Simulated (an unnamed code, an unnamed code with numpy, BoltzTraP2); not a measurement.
```json
{"subject": "RbAgBr2 (invented, started as CuAu-ordered zincblende): polar coupling, polarons and model mobilities", "lattice_ang": [[5.5658, -0.0, -0.0], [-0.0, 5.5658, 0.0], [-0.0, 0.0, 4.5773]], "atoms": [["Rb", 1.0, 1.0, 0.0], ["Ag", 0.5, 0.5, 0.5], ["Br", 0.0, 0.5, 0.5004], ["Br", 0.5, 0.0, 0.4996]], "method": "DFT PBE, scalar-relativistic, plane waves, PAW", "program": "unnamed code and the unnamed code with numpy post-processing", "settings_of_one_run": "cutoff 420 eV, 6×6×8 k-mesh, Gaussian occupations, smearing width 0.01 eV", "cost": "3 runs, 1.7 min in all on 2 threads of AMD EPYC 9R45, shared host (the runs of this entry)", "notes": "The structure was built from a prototype and need not be the compound’s stable phase. The continuum model cannot tell whether a carrier traps itself on a few atoms, as holes do in many halides and oxides. Two models stand side by side: the polaron model dresses the carrier and counts polar modes alone, while the relaxation-time model keeps the bare mass and adds acoustic and impurity scattering, so their mobilities need not agree. Hellwarth’s formula also reads low where kT is well under the phonon energy, by about 3kT/2ħω. These are closed-form models on parabolic, isotropic bands, good for trends. They leave out intervalley, optical deformation and piezoelectric scattering, so where polar coupling is weak the mobilities can be several times too high, for holes up to ten times. Semilocal functionals usually give gaps that are too small, and light masses that are too light along with them. Spin–orbit coupling is left out, which can shift and split bands of the heavier elements. The structure was built on a prototype and is not known to exist; its stability against other structures was not tested.", "results": {"electron_polaron": "α = 2.54, binding 38.9 meV, Hellwarth mobility (polar modes) 39.8 cm²/Vs at 300 K", "hole_polaron": "α = 5.14, binding 82.9 meV, Hellwarth mobility (polar modes) 7.5 cm²/Vs at 300 K", "electron_mobility_model_300_k_1e17_cm_minus3": "58.5 cm²/Vs", "electron_hydrogenic_level": "68.7 meV, effective-mass donor or acceptor, conductivity mass and static constant", "electron_bohr_radius": "13.7 Å"}}
```

[Launcher and loader lines and one remark on files are left out of these logs.]

[Logs are printed without paths, hosts, clocks, repeated set-up lines and the standing remarks that a program may print on its own settings, such as how far it seeks lower states.]

[Hosts, paths, dates, database ids (printed as entryN), source tags and the programs' standing remarks are cut or masked in the printed files.]
